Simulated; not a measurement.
# LiF (001) on Ag(100): work function and capacitance, part 5 of 6

Wanted: Δφ, ε and EOT of LiF (001) on Ag(100).

Plane-wave DFT, PBE-D3(BJ), built-in PAW.

So far. Step 13 (Field on, atoms free, 8 atoms, units 2, field 0.1 V/Å): The dipole is 0.0975 e·Å. Step 14 (Relaxing in the field, 8 atoms, units 2, field -0.1 V/Å): The dipole is -0.0221 e·Å.

### Step 15. Film on the metal, relaxed, 10 atoms, units 3

System of this step: 3 units of LiF (001) on Ag(100). The cell holds 10 atoms: 4 Ag, 3 Li and 3 F. Cell: a = 2.850 Å, b = 2.850 Å, c = 30.359 Å, α = 90.0°, β = 90.0°, γ = 90.0°. Regions: metal, 4 atoms (4 Ag); film, 6 atoms (3 Li and 3 F). Vacuum lies along c.

The next thickness, treated alike, to see whether the work function has settled and what the added layers screen.

Input file input.yaml:

```yaml
crystal:
  lattice:
    - [2.84964033, 0.0, 0.0]
    - [0.0, 2.84964033, 0.0]
    - [0.0, 0.0, 30.3589638078]
  atoms:
    - { symbol: Ag, position: [0.5, 0.5, 0.2964528057] }
    - { symbol: Ag, position: [0.0, 0.0, 0.3646145942] }
    - { symbol: Ag, position: [0.5, 0.5, 0.4327763827] }
    - { symbol: Ag, position: [0.0, 0.0, 0.5009381711] }
    - { symbol: Li, position: [0.5, 0.5, 0.5708022157] }
    - { symbol: F, position: [0.0, 0.0, 0.5708022157] }
    - { symbol: Li, position: [0.0, 0.0, 0.637174705] }
    - { symbol: F, position: [0.5, 0.5, 0.637174705] }
    - { symbol: Li, position: [0.5, 0.5, 0.7035471943] }
    - { symbol: F, position: [0.0, 0.0, 0.7035471943] }
kpoints:
  mp_grid: { grid: [12, 12, 1] }
hamiltonian:
  xc: pbe
  dispersion: d3bj
scf:
  occupations: { method: fermi_dirac, width: 0.1 }
  convergence: { dr2_threshold: 1.0e-09 }
efield:
  axis: 3
  dipole_correction: true
  ramp_position: 0.97
  ramp_width: 0.06
relax:
  f_tol: 0.005
  max_steps: 90
  constraints: [{ sites: [0, 1] }]
output:
  write_potential: true
  write_density: true
  volumetric_format: npy
```

On the command line:

```console
> dft run input.yaml --threads 4 --pin off --max-ram 12288MiB --backend cpu --events-out ev --progress --plain --runs-dir out
```

Numbers of over 12 decimals in the logs are rounded to 6 here.

What it wrote:

```text
[...]
Crystal: 10 atoms, lattice volume = 246.528 Å³
Basis set: ecut = 420 eV, 4841 PW (Γ), exchange–correlation on 40×40×432 points (8 copies of the dense FFT grid, shifted against one another)
Bands: 64, of which v1, the nominal top of the filled ones, is band 53 counted from 1 (52 counted from 0)
Symmetry: 8 space group operations
[...]
- { symbol: Ag, position: [0.0, 0.0, 0.364615] }
    - { symbol: Ag, position: [0.5, 0.5, 0.433074] }
    - { symbol: Ag, position: [0, 0.0, 0.500682] }
    - { symbol: Li, position: [0.5, 0.5, 0.591171] }
    - { symbol: F, position: [0, 0.0, 0.590848] }
    - { symbol: Li, position: [0, 0.0, 0.656924] }
    - { symbol: F, position: [0.5, 0.5, 0.656654] }
    - { symbol: Li, position: [0.5, 0.5, 0.721354] }
    - { symbol: F, position: [0, 0.0, 0.723788] }
[key lines of the parts left out:]
SCF converged after 6 iterations
Free energy (F): -33412.344584 eV
Fermi energy:    3.913388 eV
Dipole field:    D = 0.027272 V/Å  (p = 0.037156 e·Å, saw-weighted, corrected)
Work function:   Φ+ = 3.4129 eV   Φ− = 4.2409 eV
```

Run time: 100 s. Hardware: 4 threads of Arm Neoverse V1, shared host; peak memory 0.8 GiB.

Step by step:

```csv
step,energy less that of the first step (eV),largest force component (eV/Å)
1,0.0000,2.6530
2,-0.3331,0.9124
3,-0.4450,0.3362
4,-0.4859,0.0454
5,-0.4932,0.0279
6,-0.4954,0.0120
7,-0.4955,0.0082
8,-0.4955,0.0014
```

Forces are held to the 8 operations that the run works with; a distortion that breaks them can't arise in this run.

The atoms that moved most (Å):

```csv
atom,dx,dy,dz,length
Li5,0.000,0.000,0.618,0.618
F10,0.000,0.000,0.614,0.614
F6,0.000,0.000,0.609,0.609
Li7,0.000,0.000,0.600,0.600
F8,0.000,0.000,0.591,0.591
Li9,0.000,0.000,0.541,0.541
Ag3,0.000,0.000,0.009,0.009
Ag4,0.000,0.000,-0.008,0.008
```

The relaxed structure:

```cif
data_structure
_symmetry_space_group_name_H-M 'P 1'
_symmetry_Int_Tables_number 1
_cell_length_a 2.8496
_cell_length_b 2.8496
_cell_length_c 30.3590
_cell_angle_alpha 90.000
_cell_angle_beta 90.000
_cell_angle_gamma 90.000
_cell_volume 246.53
loop_
_atom_site_label
_atom_site_type_symbol
_atom_site_fract_x
_atom_site_fract_y
_atom_site_fract_z
_atom_site_occupancy
Ag1 Ag 0.50000 0.50000 0.29645 1
Ag2 Ag 0.00000 0.00000 0.36461 1
Ag3 Ag 0.50000 0.50000 0.43307 1
Ag4 Ag 0.00000 0.00000 0.50068 1
Li5 Li 0.50000 0.50000 0.59117 1
F6 F 0.00000 0.00000 0.59085 1
Li7 Li 0.00000 0.00000 0.65692 1
F8 F 0.50000 0.50000 0.65665 1
Li9 Li 0.50000 0.50000 0.72135 1
F10 F 0.00000 0.00000 0.72379 1
```

The relaxation took 8 steps and lowered the energy by 0.50 eV; the largest force on the free atoms ends at 0.0014 eV/Å.

The work function is now 3.41 eV, -0.87 eV from the bare metal.

### Step 16. Atoms held, 10 atoms, units 3, field 0.1 V/Å

Input file input.yaml:

```yaml
crystal:
  lattice:
    - [2.84964033, 0.0, 0.0]
    - [0.0, 2.84964033, 0.0]
    - [0.0, 0.0, 30.3589638078]
  atoms:
    - { symbol: Ag, position: [0.5, 0.5, 0.2964528057] }
    - { symbol: Ag, position: [0.0, 0.0, 0.3646145942] }
    - { symbol: Ag, position: [0.5, 0.5, 0.4330735344] }
    - { symbol: Ag, position: [0.0, 0.0, 0.5006822831] }
    - { symbol: Li, position: [0.5, 0.5, 0.5911706722] }
    - { symbol: F, position: [0.0, 0.0, 0.5908480665] }
    - { symbol: Li, position: [0.0, 0.0, 0.6569241607] }
    - { symbol: F, position: [0.5, 0.5, 0.656653729] }
    - { symbol: Li, position: [0.5, 0.5, 0.7213544036] }
    - { symbol: F, position: [0.0, 0.0, 0.7237880499] }
kpoints:
  mp_grid: { grid: [12, 12, 1] }
hamiltonian:
  xc: pbe
  dispersion: d3bj
scf:
  occupations: { method: fermi_dirac, width: 0.1 }
  convergence: { dr2_threshold: 1.0e-10 }
efield:
  axis: 3
  dipole_correction: true
  ramp_position: 0.97
  ramp_width: 0.06
  amplitude: 0.1
output:
  write_potential: true
  write_density: true
  volumetric_format: npy
```

What it wrote:

```text
[...]
Crystal: 10 atoms, lattice volume = 246.528 Å³
Basis set: ecut = 420 eV, 4841 PW (Γ)
Bands: 64, of which v1, the nominal top of the filled ones, is band 53 counted from 1 (52 counted from 0)
Symmetry: 8 space group operations
[...]
k-points: 28 of 144
[...]
k-point 0: bands = [... 49 lower, 0.7166, 0.8161, 0.8821, 0.8821, 1.1655, 3.6001, 5.0761, 6.8698, ... 7 higher]
  k-point 1: bands = [... 49 lower, 0.5705, 0.6406, 0.7655, 0.9055, 1.4874, 3.8078, 5.3656, 6.9935, ... 7 higher]
  k-point 2: bands = [... 49 lower, 0.5188, 0.5452, 0.7284, 0.9013, 1.9910, 4.3498, 6.1150, 7.3565, ... 7 higher]
  k-point 27: bands = [... 49 lower, 1.2644, 1.3392, 6.3041, 6.3041, 8.1954, 8.1954, 10.5619, 10.5619, ... 7 higher]
[key lines of the parts left out:]
SCF converged after 15 iterations
Free energy (F): -33412.351203 eV
Fermi energy:    3.804357 eV
Dipole field:    D = 0.068601 V/Å  (p = 0.093462 e·Å, saw-weighted, corrected)
```

The job ended after 22 s (4 threads; peak memory 0.86 GiB; 85 s of CPU time).

The dipole is 0.0935 e·Å.

### Step 17. Single point, 10 atoms, units 3, field -0.1 V/Å

Edit input.yaml of step 16 so:

```diff
@@ -29,3 +29,3 @@
   ramp_width: 0.06
-  amplitude: 0.1
+  amplitude: -0.1
 output:
```

What it wrote:

```text
[...]
Crystal: 10 atoms, lattice volume = 246.528 Å³
Basis set: ecut = 420 eV, 4841 PW (Γ)
Bands: 64, of which v1, the nominal top of the filled ones, is band 53 counted from 1 (52 counted from 0)
Symmetry: 8 space group operations
[...]
k-points: 28 of 144
[...]
k-point 0: bands = [... 49 lower, 0.9304, 1.0329, 1.0974, 1.0974, 1.3737, 3.8250, 5.2970, 6.1956, ... 7 higher]
  k-point 1: bands = [... 49 lower, 0.7849, 0.8549, 0.9817, 1.1209, 1.6978, 4.0322, 5.5893, 6.3197, ... 7 higher]
  k-point 2: bands = [... 49 lower, 0.7279, 0.7617, 0.9436, 1.1167, 2.2028, 4.5739, 6.3465, 6.6858, ... 7 higher]
  k-point 27: bands = [... 49 lower, 1.4747, 1.5583, 6.5187, 6.5187, 8.4095, 8.4095, 10.7762, 10.7762, ... 7 higher]
[key lines of the parts left out:]
SCF converged after 15 iterations
Free energy (F): -33412.343778 eV
Fermi energy:    4.020313 eV
Dipole field:    D = -0.014046 V/Å  (p = -0.019136 e·Å, saw-weighted, corrected)
```

Elapsed: 22 s, on 4 threads; peak memory 0.86 GiB; 85 s of CPU time.

The dipole is -0.0191 e·Å.

### Step 18. Response with the atoms held, 10 atoms, units 3

This step: plane-wave DFT, PBE-D3(BJ), built-in PAW; a film on a metal in a field, atoms held.

Numbers from this step:

* equivalent conductor thickness p/(ε₀AE): 12.55 Å
* distance between the outer atoms: 12.97 Å
* vacuum-equivalent thickness: 2.032 Å
* film thickness: 6.773 Å

Local field over the applied field, running mean. From the potentials at -0.1 and 0.1 V/Å; running mean over 2.069 and then 2.015 Å. Table of local field over applied field by z:

z (Å), local field over applied field and a bar from the least value:
```
        5      0.981 #############################
        6      0.902 ###########################
        7      0.662 ####################
        8      0.300 #########
        9      0.054 ##
       10      0.000 
       11      0.005 
       12      0.004 
       13      0.007 
       14      0.004 
       15      0.047 #
       16      0.203 ######
       17      0.360 ###########
       18      0.427 #############
       19      0.461 ##############
       20      0.478 ##############
       21      0.472 ##############
       22      0.515 ###############
       23      0.695 #####################
       24      0.899 ###########################
       25      0.985 ##############################
       26      0.999 ##############################
```

The induced electron density oscillates, so the rows of the table below give means over windows of 1 Å about each position, cut where the curve ends. Its maxima inside the range that stand out by 2 % of the span (Å: e/Å³ per V/Å): 7.9: 0.00389, 11.1: 2.1e-4, 12.8: -1.0e-5, 14.2: 4.1e-4, 17.3: 0.00189, 18.0: 3.4e-4, 19.4: 0.00212, 21.4: 0.00254, 22.1: -7.0e-5. Its minima: 9.8: -4.5e-4, 12.4: -1.6e-4, 13.1: -1.9e-4, 16.2: -0.00340, 17.7: -3.4e-4, 18.6: -0.00248, 20.5: -0.00220, 21.9: -4.1e-4, 22.6: -0.00334.

Electrons, planar mean, per unit field. Induced electron density against z; means over each step:

```csv
z (Å),induced electron density (e/Å³ per V/Å)
5,8.3e-5
6,4.6e-4
7,0.00200
8,0.00306
9,1.9e-5
10,-2.1e-4
11,9.9e-5
12,-2.7e-5
13,-1.0e-4
14,2.1e-4
15,-1.0e-4
16,-0.00240
17,4.5e-4
18,-5.7e-4
19,4.6e-5
20,-2.7e-4
21,4.3e-4
22,-2.1e-4
23,-0.00245
24,-4.8e-4
25,-4.9e-5
26,-5.1e-6
```

From the metal's top layer to the film's top atom it is 6.8 Å, gap included. Seen from far outside, the potential is that of a bare conductor whose surface lies 2.03 Å under the top atom: the vacuum-equivalent thickness, 2.03 Å.

### Step 19. Relaxing in the field, 10 atoms, units 3, field 0.1 V/Å

This step: plane-wave DFT, PBE-D3(BJ), built-in PAW.

The same pair of relaxations in the field for this thickness.

Edit input.yaml of step 17 so:

```diff
@@ -29,3 +29,7 @@
   ramp_width: 0.06
-  amplitude: -0.1
+  amplitude: 0.1
+relax:
+  f_tol: 0.001
+  max_steps: 60
+  constraints: [{ sites: [0, 1] }]
 output:
```

What it wrote:

```text
[...]
Crystal: 10 atoms, lattice volume = 246.528 Å³
Basis set: ecut = 420 eV, 4841 PW (Γ), exchange–correlation on 40×40×432 points (8 copies of the dense FFT grid, shifted against one another)
Bands: 64, of which v1, the nominal top of the filled ones, is band 53 counted from 1 (52 counted from 0)
Symmetry: 8 space group operations
[...]
k-points: 28 of 144
[...]
- { symbol: Ag, position: [0.0, 0.0, 0.364615] }
    - { symbol: Ag, position: [0.5, 0.5, 0.433076] }
    - { symbol: Ag, position: [0, 0.0, 0.500682] }
    - { symbol: Li, position: [0.5, 0.5, 0.591126] }
    - { symbol: F, position: [0, 0.0, 0.590553] }
    - { symbol: Li, position: [0, 0.0, 0.656868] }
    - { symbol: F, position: [0.5, 0.5, 0.656391] }
    - { symbol: Li, position: [0.5, 0.5, 0.721301] }
    - { symbol: F, position: [0, 0.0, 0.723450] }
[key lines of the parts left out:]
SCF converged after 6 iterations
Free energy (F): -33412.351698 eV
Fermi energy:    3.893870 eV
Dipole field:    D = 0.077112 V/Å  (p = 0.105057 e·Å, saw-weighted, corrected)
```

Wall time 57 s (4 threads); peak memory 0.78 GiB; 3.6 min of CPU time.

The relaxation took 5 steps and lowered the energy by 5.8e-4 eV; the largest force on the free atoms ends at 2.2e-4 eV/Å.

The dipole is 0.105 e·Å.

### Step 20. Field on, atoms free, 10 atoms, units 3, field -0.1 V/Å

The opposite sign, again from the field-free geometry; the difference of the two cancels what relaxes without a field.

Edit input.yaml of step 19 so:

```diff
@@ -29,3 +29,3 @@
   ramp_width: 0.06
-  amplitude: 0.1
+  amplitude: -0.1
 relax:
```

What it wrote:

```text
[...]
Crystal: 10 atoms, lattice volume = 246.528 Å³
Basis set: ecut = 420 eV, 4841 PW (Γ), exchange–correlation on 40×40×432 points (8 copies of the dense FFT grid, shifted against one another)
Bands: 64, of which v1, the nominal top of the filled ones, is band 53 counted from 1 (52 counted from 0)
Symmetry: 8 space group operations
[...]
k-points: 28 of 144
[...]
- { symbol: Ag, position: [0.0, 0.0, 0.364615] }
    - { symbol: Ag, position: [0.5, 0.5, 0.433068] }
    - { symbol: Ag, position: [0, 0.0, 0.500693] }
    - { symbol: Li, position: [0.5, 0.5, 0.591214] }
    - { symbol: F, position: [0, 0.0, 0.591151] }
    - { symbol: Li, position: [0, 0.0, 0.657018] }
    - { symbol: F, position: [0.5, 0.5, 0.656938] }
    - { symbol: Li, position: [0.5, 0.5, 0.721422] }
    - { symbol: F, position: [0, 0.0, 0.724141] }
[key lines of the parts left out:]
SCF converged after 8 iterations
Free energy (F): -33412.344251 eV
Fermi energy:    3.932475 eV
Dipole field:    D = -0.022420 V/Å  (p = -0.030545 e·Å, saw-weighted, corrected)
```

Elapsed: 48 s, on 4 threads; peak memory 0.78 GiB.

The relaxation took 4 steps and lowered the energy by 5.7e-4 eV; the largest force on the free atoms ends at 8.3e-4 eV/Å.

The dipole is -0.0305 e·Å.

### Step 21. Response with the atoms relaxed, 10 atoms, units 3

This step: plane-wave DFT, PBE-D3(BJ), built-in PAW; a film on a metal in a field, atoms relaxed.

This step gave:

```
equivalent conductor thickness p/(ε₀AE) : 15.11 Å
distance between the outer atoms        : 12.98 Å
vacuum-equivalent thickness             : -0.5243 Å
film thickness                          : 6.784 Å
```

Local field over the applied field, running mean. From the potentials at -0.1 and 0.1 V/Å; running mean over 2.069 and then 2.015 Å. Local field over applied field against z:

```csv
z (Å),local field over applied field
5,0.981
6,0.902
7,0.662
8,0.301
9,0.0540
10,6.1e-4
11,0.00906
12,0.00416
13,-0.00732
14,-0.00681
15,0.0193
16,-0.0792
17,0.113
18,0.260
19,0.0931
20,0.0689
21,0.0818
22,0.383
23,0.469
24,0.620
25,0.971
26,0.998
```

From the metal's top layer to the film's top atom it is 6.8 Å, gap included. Seen from far outside, the potential is that of a bare conductor whose surface lies 0.52 Å over the top atom: the vacuum-equivalent thickness, -0.52 Å.

### Step 22. Film on the metal, relaxed, 14 atoms, units 5

This step: plane-wave DFT, PBE-D3(BJ), built-in PAW.

System of this step: 5 units of LiF (001) on Ag(100). The cell holds 14 atoms: 4 Ag, 5 Li and 5 F. Cell: a = 2.850 Å, b = 2.850 Å, c = 34.389 Å, α = 90.0°, β = 90.0°, γ = 90.0°. Regions: metal, 4 atoms (4 Ag); film, 10 atoms (5 Li and 5 F). Vacuum lies along c.

The next thickness, treated alike, to see whether the work function has settled and what the added layers screen.

Input file input.yaml:

```yaml
crystal:
  lattice:
    - [2.84964033, 0.0, 0.0]
    - [0.0, 2.84964033, 0.0]
    - [0.0, 0.0, 34.3889638078]
  atoms:
    - { symbol: Ag, position: [0.5, 0.5, 0.2617118693] }
    - { symbol: Ag, position: [0.0, 0.0, 0.3218858623] }
    - { symbol: Ag, position: [0.5, 0.5, 0.3820598554] }
    - { symbol: Ag, position: [0.0, 0.0, 0.4422338484] }
    - { symbol: Li, position: [0.5, 0.5, 0.5039106123] }
    - { symbol: F, position: [0.0, 0.0, 0.5039106123] }
    - { symbol: Li, position: [0.0, 0.0, 0.5625049919] }
    - { symbol: F, position: [0.5, 0.5, 0.5625049919] }
    - { symbol: Li, position: [0.5, 0.5, 0.6210993715] }
    - { symbol: F, position: [0.0, 0.0, 0.6210993715] }
    - { symbol: Li, position: [0.0, 0.0, 0.6796937511] }
    - { symbol: F, position: [0.5, 0.5, 0.6796937511] }
    - { symbol: Li, position: [0.5, 0.5, 0.7382881307] }
    - { symbol: F, position: [0.0, 0.0, 0.7382881307] }
kpoints:
  mp_grid: { grid: [12, 12, 1] }
hamiltonian:
  xc: pbe
  dispersion: d3bj
scf:
  occupations: { method: fermi_dirac, width: 0.1 }
  convergence: { dr2_threshold: 1.0e-09 }
efield:
  axis: 3
  dipole_correction: true
  ramp_position: 0.97
  ramp_width: 0.06
relax:
  f_tol: 0.005
  max_steps: 90
  constraints: [{ sites: [0, 1] }]
output:
  write_potential: true
  write_density: true
  volumetric_format: npy
```

What it wrote:

```text
[...]
Crystal: 14 atoms, lattice volume = 279.254 Å³
Basis set: ecut = 420 eV, 5471 PW (Γ), exchange–correlation on 40×40×480 points (8 copies of the dense FFT grid, shifted against one another)
Bands: 77, of which v1, the nominal top of the filled ones, is band 63 counted from 1 (62 counted from 0)
Symmetry: 8 space group operations
[...]
- { symbol: F, position: [0, 0.0, 0.521493] }
    - { symbol: Li, position: [0, 0.0, 0.579559] }
    - { symbol: F, position: [0.5, 0.5, 0.579567] }
    - { symbol: Li, position: [0.5, 0.5, 0.637463] }
    - { symbol: F, position: [0, 0.0, 0.637532] }
    - { symbol: Li, position: [0, 0.0, 0.695711] }
    - { symbol: F, position: [0.5, 0.5, 0.695452] }
    - { symbol: Li, position: [0.5, 0.5, 0.752538] }
    - { symbol: F, position: [0, 0.0, 0.754696] }
[key lines of the parts left out:]
SCF converged after 6 iterations
Free energy (F): -35445.394424 eV
Fermi energy:    4.102796 eV
Dipole field:    D = 0.024282 V/Å  (p = 0.037473 e·Å, saw-weighted, corrected)
Work function:   Φ+ = 3.4059 eV   Φ− = 4.2410 eV
```

Elapsed: 2.4 min, on 4 threads; peak memory 0.97 GiB; 9.3 min of CPU time.

Step by step:

```csv
step,energy less that of the first step (eV),largest force component (eV/Å)
1,0.0000,2.6634
2,-0.3296,0.9440
3,-0.4448,0.2963
4,-0.4780,0.0676
5,-0.4923,0.0354
6,-0.4945,0.0209
7,-0.4946,0.0069
8,-0.4946,0.0036
```

Forces are held to the 8 operations that the run works with; a distortion that breaks them can't arise in this run.

The atoms that moved most (Å):

```csv
atom,dx,dy,dz,length
Li5,0.000,0.000,0.617,0.617
F6,0.000,0.000,0.605,0.605
F8,0.000,0.000,0.587,0.587
Li7,0.000,0.000,0.586,0.586
F10,0.000,0.000,0.565,0.565
F14,0.000,0.000,0.564,0.564
Li9,0.000,0.000,0.563,0.563
Li11,0.000,0.000,0.551,0.551
```

Final coordinates:

```cif
data_structure
_symmetry_space_group_name_H-M 'P 1'
_symmetry_Int_Tables_number 1
_cell_length_a 2.8496
_cell_length_b 2.8496
_cell_length_c 34.3890
_cell_angle_alpha 90.000
_cell_angle_beta 90.000
_cell_angle_gamma 90.000
_cell_volume 279.25
loop_
_atom_site_label
_atom_site_type_symbol
_atom_site_fract_x
_atom_site_fract_y
_atom_site_fract_z
_atom_site_occupancy
Ag1 Ag 0.50000 0.50000 0.26171 1
Ag2 Ag 0.00000 0.00000 0.32189 1
Ag3 Ag 0.50000 0.50000 0.38231 1
Ag4 Ag 0.00000 0.00000 0.44200 1
Li5 Li 0.50000 0.50000 0.52185 1
F6 F 0.00000 0.00000 0.52149 1
Li7 Li 0.00000 0.00000 0.57956 1
F8 F 0.50000 0.50000 0.57957 1
Li9 Li 0.50000 0.50000 0.63746 1
F10 F 0.00000 0.00000 0.63753 1
Li11 Li 0.00000 0.00000 0.69571 1
F12 F 0.50000 0.50000 0.69545 1
Li13 Li 0.50000 0.50000 0.75254 1
F14 F 0.00000 0.00000 0.75470 1
```

Running mean over 2.069 and then 2.015 Å of the planar mean; the ramp of the sawtooth is left out. The electron's electrostatic potential energy less the Fermi level by z:

```csv
z (Å),electron's electrostatic potential energy less the Fermi level (eV)
4,4.24
5,4.23
6,4.12
7,2.79
8,-1.32
9,-5.16
10,-6.18
11,-6.24
12,-6.22
13,-6.26
14,-6.29
15,-5.74
16,-3.38
17,-2.26
18,-3.40
19,-3.83
20,-3.85
21,-3.84
22,-3.84
23,-3.83
24,-3.83
25,-3.72
26,-2.83
27,0.174
28,2.89
29,3.39
30,3.41
31,3.41
```

The relaxation took 8 steps and lowered the energy by 0.49 eV; the largest force on the free atoms ends at 0.0036 eV/Å.

By hand: a sheet of dipoles makes a step −p/(ε₀A) in the electron's potential. With e/ε₀ = 180.95 V·Å, p = 0.03747 e·Å and A = 8.12 Å², that is −180.95 × (0.03747) / 8.12 = -0.835 eV, and the two vacuum levels of the run differ by -0.835 eV.

The work function is now 3.41 eV, -0.88 eV from the bare metal.

[end of part 5 of 6]

[Logs are printed without paths, hosts, clocks, repeated set-up lines and the standing remarks that a program may print on its own settings, such as how far it seeks lower states.]

[Hosts, paths, dates, database ids (printed as entryN), source tags and the programs' standing remarks are cut or masked in the printed files.]

[Maps of the electrostatic potential energy from the program leave out the sawtooth potential of an applied field or a dipole correction, so their vacuum need not be flat; planar profiles and work functions include it.]
